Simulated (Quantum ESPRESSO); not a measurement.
# Dipole at the next field: 1T-HgF2, 1 layer

How the rows were computed: Quantum ESPRESSO 7.5, PBE, GBRV ultrasoft; sawtooth field along the normal with dipole correction, ions clamped, threshold 1e-9 Ry; cell area 11.779 Å².

| field (V/Å) | dipole (e Å a cell) |
| --- | --- |
| 0 | 0.00000 |
| 0.1 | 0.01620 |
| 0.2 | 0.03242 |

To predict: What is the dipole at 0.4 V/Å, and what electrostatic thickness 4πα/A follows from the rows?

**Fit.** The slope is (0.03242 − (0.00000))/0.2 = 0.1621 e Å²/V, so 4πα/A = 180.95 × 0.1621/11.779 = 2.49 Å. Linear response gives p = 0.00000 + 0.1621 × (0.4) = 0.06484 e Å; a parabola through the three rows gives 0.06492.

**The withheld run.** p = 0.06483 e Å. The line misses by 0.0 % of the induced dipole and the parabola by 0.1 %. The response is linear over this range.

Caveats: Electrons alone respond; local and semilocal functionals tend to overscreen.

Measured cost of this study's runs, whether or not they are used above (Quantum ESPRESSO's pw.x, SCF, PBE, HgF2, 3 atoms, k-mesh 12×12×1, cutoff 40 Ry): 4 runs, 34 to 43 s each, on 4 MPI ranks of Arm Neoverse V1, shared host.
